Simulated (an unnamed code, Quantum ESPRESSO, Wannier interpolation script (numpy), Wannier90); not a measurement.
# 1T MoSe2 monolayer: spin Hall conductivity from Wannier functions, part 2 of 2

Wanted: a Wannier model of 1T MoSe2 monolayer with spin–orbit coupling and its spin Hall conductivity.

unnamed code; PBE, plane waves, spinors with spin–orbit coupling; Wannier interpolation.

So far. Step 4 (Self-consistent run): The run, held to time reversal, converged; its Fermi energy lies at 2.52 eV on this program's zero. Step 5 (Topological invariants): The Z₂ index is 0: no edge states are protected by time reversal. But these bands overlap the next ones in energy by 0.25 eV, so the system conducts: the index belongs to the lowest 46 bands, and no quantised response follows.

## 7. Berry-phase sums

Level of this step: Wannier interpolation of PBE plane-wave DFT on spinors with spin-orbit coupling, PAW potentials; rigid bands, intrinsic parts (Wannier interpolation script (numpy)).

The spin Berry curvature peaks sharply where spin–orbit coupling splits states near the Fermi energy, so the sum is repeated on finer meshes, and a temperature smooths the occupation step.

A script picks the subspace from the projections, lowers the spread by a short descent, and takes spin and orbital operators from the orthonormalised projections. Pairs of states closer than 0.02 eV are damped in the spin and orbital sums (the key broadening serves the optics alone). Meshes are rounded to multiples of the Wannier mesh, and the results are averaged over the point group, which imposes its zeros and equalities. The tops of the windows are set anew from the energies on the Wannier mesh. The cell holds 16.2 Å along the normal, vacuum included. Logs give S/cm of that cell; tables and results give the sheet's conductance, and components with a current or field along the normal have no meaning.

berry.in

```
seed = w
model = projections
fermi_energy = 2.52007
temperature = 100
threads = 4
electrons = 18
meshes = 60 60 1  125 125 1  185 185 1
reduce_mesh = true
outer_window = -12.65 13.25
frozen_window = -12.65 5.52
subspace_iterations = 15
spread_steps = 150
start = atomic
broadening = 0.1
bands_file = bands.tsv
path = 0 0 0  0.5 0 -0  0.33333333 0.33333333 -0  0 0 0
check_window = 1.5
```

Run with:

```
> python berry.py berry.in
```

Log:

```text
Wannier interpolation of Berry-phase quantities

 bands 78, functions 28, k-points 25 (5 5 1), neighbours 8
 states in the outer window: 44 to 48; frozen: 22 to 26
 subspace: Omega_I = 39.0305 A^2 after 15 iterations; least singular value of the projections 2.47e-01; spread descent 150 steps; share on the trial orbitals 0.9891
 total spread 45.7190 A^2
   n      centre (A)                     spread (A^2)
   1   -0.0012   -0.0003    8.0800     4.4613
   2    0.0011    0.0000    8.0800     4.4624
   3   -0.0001    0.0000    8.0800     1.6144
   4    0.0001    0.0000    8.0800     1.6135
   5    0.0000    0.0000    8.0800     1.3829
   6    0.0000    0.0000    8.0800     1.3828
[...]
sums are averaged over 24 operations of the point group (12 with time reversal)
 Fermi level of the model for 18 electrons at 100 K: 2.4708 eV (-49 meV from the typed one)

 bands on the path within 1.5 eV of the Fermi level: miss against the run's own, r.m.s. 62.6 meV, largest 231 meV (618 levels)
 model ready after 8 s

 anomalous Hall conductivity at the Fermi level (S/cm)
   mesh            T = 0: yz          zx          xy    |  T: yz          zx          xy       seconds   points summed
   60   60    1          0.0         0.0         0.0  |         0.0         0.0         0.0       3.7      3600
  125  125    1          0.0         0.0         0.0  |         0.0         0.0         0.0       1.9      1625
  185  185    1          0.0         0.0         0.0  |         0.0         0.0         0.0       3.5      3325
 mesh 60 60 1: spin Hall z:xy x:yz y:zx    -345.1      -1.6      10.4; orbital    -590.5     118.0    1469.7; Nernst   0.000   0.000   0.000
 mesh 125 125 1: spin Hall z:xy x:yz y:zx    -336.9      -1.7      16.2; orbital    -592.0     118.2    1477.4; Nernst   0.000   0.000   0.000
 mesh 185 185 1: spin Hall z:xy x:yz y:zx    -337.1      -1.7      16.2; orbital    -593.0     118.1    1477.7; Nernst   0.000   0.000   0.000
 largest part removed by the averaging on the shifted mesh 60 60 1 (noise of model and mesh): ahc 1, shc 2, ohc 25

 at the Fermi level, T = 100 K: states below 18.000, density of states 1.682 /eV a cell
[...]
plasma energies xx yy zz (eV):    2.045    2.045    0.000
[...]
spin Hall conductivity ((hbar/e) S/cm); rows current, columns field
   x       -12.5        0.0        0.0
             0.0       12.5       -1.7
             0.0      -16.2        0.0
   y         0.0       12.5        1.7
            12.5        0.0        0.0
            16.2        0.0        0.0
   z         0.0     -337.1        0.0
           337.1        0.0        0.0
             0.0        0.0        0.0
 orbital (atom-centred) Hall conductivity ((hbar/e) S/cm); rows current, columns field
   x       143.7        0.0        0.0
             0.0     -143.7      118.1
             0.0    -1477.7        0.0
   y         0.0     -143.7     -118.1
          -143.7        0.0        0.0
          1477.7        0.0        0.0
   z         0.0     -593.0        0.0
           593.0        0.0        0.0
             0.0        0.0        0.0
[...]
done after 17 s
```

Wall time 18 s (4 threads of Intel Xeon at 2.70GHz, shared host); peak memory 0.15 GiB; 40 s of CPU time.

The model misses the run's bands near the Fermi energy by more than 50 meV r.m.s. or 400 meV, so its sums are not taken as properties.

This step gave:

```yaml
least_singular_value_of_the_projections: 0.2472
miss_along_the_path_near_the_fermi_energy_r_m_s: 0.06264 eV
miss_along_the_path_near_the_fermi_energy_largest: 0.2312 eV
```

## 8. A variant

One choice of the model is changed to see whether the results hang on it: a long subspace iteration.

berry.in

```
seed = w
model = projections
fermi_energy = 2.52007
temperature = 100
threads = 4
electrons = 18
meshes = 60 60 1  125 125 1
reduce_mesh = true
outer_window = -12.65 13.25
frozen_window = -12.65 5.52
spread_steps = 150
start = atomic
broadening = 0.1
subspace_iterations = 120
bands_file = bands.tsv
path = 0 0 0  0.5 0 -0  0.33333333 0.33333333 -0  0 0 0
check_window = 1.5
```

Run with:

```
> python berry.py berry.in
```

Log:

```text
Wannier interpolation of Berry-phase quantities

 bands 78, functions 28, k-points 25 (5 5 1), neighbours 8
 states in the outer window: 44 to 48; frozen: 22 to 26
 subspace: Omega_I = 35.0299 A^2 after 95 iterations; least singular value of the projections 2.08e-03; spread descent 150 steps; share on the trial orbitals 0.9604
 total spread 43.4894 A^2
   n      centre (A)                     spread (A^2)
   1    1.6427   -0.9377    7.9741     3.5429
   2   -1.6427    0.9377    8.1859     3.5429
   3    0.0000    0.0004    8.0803     1.3661
   4    0.0000   -0.0004    8.0797     1.3661
   5    0.0000    0.0000    8.0809     1.3627
   6    0.0000    0.0000    8.0791     1.3627
[...]
sums are averaged over 24 operations of the point group (12 with time reversal)
 Fermi level of the model for 18 electrons at 100 K: 2.4571 eV (-63 meV from the typed one)

 bands on the path within 1.5 eV of the Fermi level: miss against the run's own, r.m.s. 21.3 meV, largest 69 meV (624 levels)
 model ready after 12 s

 anomalous Hall conductivity at the Fermi level (S/cm)
   mesh            T = 0: yz          zx          xy    |  T: yz          zx          xy       seconds   points summed
   60   60    1          0.0         0.0         0.0  |         0.0         0.0         0.0       4.1      3600
  125  125    1          0.0         0.0         0.0  |         0.0         0.0         0.0       1.7      1625
 mesh 60 60 1: spin Hall z:xy x:yz y:zx    -307.6      -0.7      11.0; orbital     221.1      98.0     872.4; Nernst   0.000   0.000   0.000
 mesh 125 125 1: spin Hall z:xy x:yz y:zx    -302.5      -0.9      14.2; orbital     122.5      97.9     962.5; Nernst   0.000   0.000   0.000
 largest part removed by the averaging on the shifted mesh 60 60 1 (noise of model and mesh): ahc 0, shc 8, ohc 34

 at the Fermi level, T = 100 K: states below 18.007, density of states 1.667 /eV a cell
[...]
plasma energies xx yy zz (eV):    1.822    1.822    0.000
[...]
spin Hall conductivity ((hbar/e) S/cm); rows current, columns field
   x        -8.2        0.0        0.0
             0.0        8.2       -0.9
             0.0      -14.2        0.0
   y         0.0        8.2        0.9
             8.2        0.0        0.0
            14.2        0.0        0.0
   z         0.0     -302.5        0.0
           302.5        0.0        0.0
             0.0        0.0        0.0
 orbital (atom-centred) Hall conductivity ((hbar/e) S/cm); rows current, columns field
   x       117.5        0.0        0.0
             0.0     -117.5       97.9
             0.0     -962.5        0.0
   y         0.0     -117.5      -97.9
          -117.5        0.0        0.0
           962.5        0.0        0.0
   z         0.0      122.5        0.0
          -122.5        0.0        0.0
             0.0        0.0        0.0
[...]
done after 18 s
```

Wall time 18 s (4 threads); peak memory 0.15 GiB.

This step gave:

```yaml
gauge_invariant_spread: 35.03 Å²
miss_along_the_path_near_the_fermi_energy_r_m_s: 0.02131 eV
miss_along_the_path_near_the_fermi_energy_largest: 0.06885 eV
total_spread: 43.49 Å²
```

On the same mesh the spin Hall value goes from -1.41 to -1.26 (hbar/e) e²/h, a change of 10 %.

## 9. Another try

One choice of the model is changed to see whether the results hang on it: a higher frozen window.

Changes to berry.in since step 8:

```diff
@@ -9,3 +9,3 @@
 outer_window = -12.65 13.25
-frozen_window = -12.65 5.52
+subspace_iterations = 15
 spread_steps = 150
@@ -13,3 +13,3 @@
 broadening = 0.1
-subspace_iterations = 120
+frozen_window = -12.65 6.18
 bands_file = bands.tsv
```

Run with:

```
> python berry.py berry.in
```

Log:

```text
Wannier interpolation of Berry-phase quantities

 bands 78, functions 28, k-points 25 (5 5 1), neighbours 8
 states in the outer window: 44 to 48; frozen: 26 to 26
 subspace: Omega_I = 40.2834 A^2 after 15 iterations; least singular value of the projections 2.46e-01; spread descent 106 steps; share on the trial orbitals 0.9863
 total spread 47.7825 A^2
   n      centre (A)                     spread (A^2)
   1    0.0000    0.0000    8.0800     4.3810
   2    0.0000    0.0000    8.0800     4.3810
   3    0.0000    0.0000    8.0800     1.6796
   4    0.0000    0.0000    8.0800     1.6796
   5    0.0000    0.0000    8.0800     1.5601
   6    0.0000    0.0000    8.0800     1.5601
[...]
sums are averaged over 24 operations of the point group (12 with time reversal)
 Fermi level of the model for 18 electrons at 100 K: 2.4721 eV (-48 meV from the typed one)

 bands on the path within 1.5 eV of the Fermi level: miss against the run's own, r.m.s. 58.3 meV, largest 228 meV (618 levels)
 model ready after 6 s

 anomalous Hall conductivity at the Fermi level (S/cm)
   mesh            T = 0: yz          zx          xy    |  T: yz          zx          xy       seconds   points summed
   60   60    1          0.0         0.0         0.0  |         0.0         0.0         0.0       3.7      3600
  125  125    1          0.0         0.0         0.0  |         0.0         0.0         0.0       1.4      1625
 mesh 60 60 1: spin Hall z:xy x:yz y:zx    -327.3      -2.4       8.7; orbital    -529.7     114.2    1419.5; Nernst   0.000   0.000   0.000
 mesh 125 125 1: spin Hall z:xy x:yz y:zx    -354.0      -2.9       9.2; orbital    -340.7     115.1    1294.0; Nernst   0.000   0.000   0.000
 largest part removed by the averaging on the shifted mesh 60 60 1 (noise of model and mesh): ahc 1, shc 29, ohc 284

 at the Fermi level, T = 100 K: states below 17.998, density of states 1.488 /eV a cell
[...]
plasma energies xx yy zz (eV):    1.958    1.958    0.000
[...]
spin Hall conductivity ((hbar/e) S/cm); rows current, columns field
   x       -12.1        0.0        0.0
             0.0       12.1       -2.9
             0.0       -9.2        0.0
   y         0.0       12.1        2.9
            12.1        0.0        0.0
             9.2        0.0        0.0
   z         0.0     -354.0        0.0
           354.0        0.0        0.0
             0.0        0.0        0.0
 orbital (atom-centred) Hall conductivity ((hbar/e) S/cm); rows current, columns field
   x       116.6        0.0        0.0
             0.0     -116.6      115.1
             0.0    -1294.0        0.0
   y         0.0     -116.6     -115.1
          -116.6        0.0        0.0
          1294.0        0.0        0.0
   z         0.0     -340.7        0.0
           340.7        0.0        0.0
             0.0        0.0        0.0
[...]
done after 11 s
```

Elapsed: 12 s, on 4 threads; peak memory 0.15 GiB.

This step gave:

```yaml
gauge_invariant_spread: 40.28 Å²
miss_along_the_path_near_the_fermi_energy_r_m_s: 0.05829 eV
miss_along_the_path_near_the_fermi_energy_largest: 0.2281 eV
total_spread: 47.78 Å²
```

The miss along the path goes from 63 to 58 meV r.m.s. That is beyond the limits, so its sums don't count.

## 10. Results

```json
{"Hall conductivities": "none obtained"}
```

No Hall value is taken from this chain: the model missed its limits, as told above.

[Logs and program files are shortened in this print: banners, set-up blocks, solver, clock and traceback lines can be left out without a mark of their own.]

[Logs are printed without paths, hosts, clocks, repeated set-up lines and the standing remarks that a program may print on its own settings, such as how far it seeks lower states.]

[Hosts, paths, dates, database ids (printed as entryN), source tags and the programs' standing remarks are cut or masked in the printed files.]

[Where a cell is said to come from a database of computed structures, the database is the Materials Project.]

[Lattice constants of own cells that a recipe calls measured were typed without a cited source.]

[This study's Quantum ESPRESSO runs used version 7.5.]
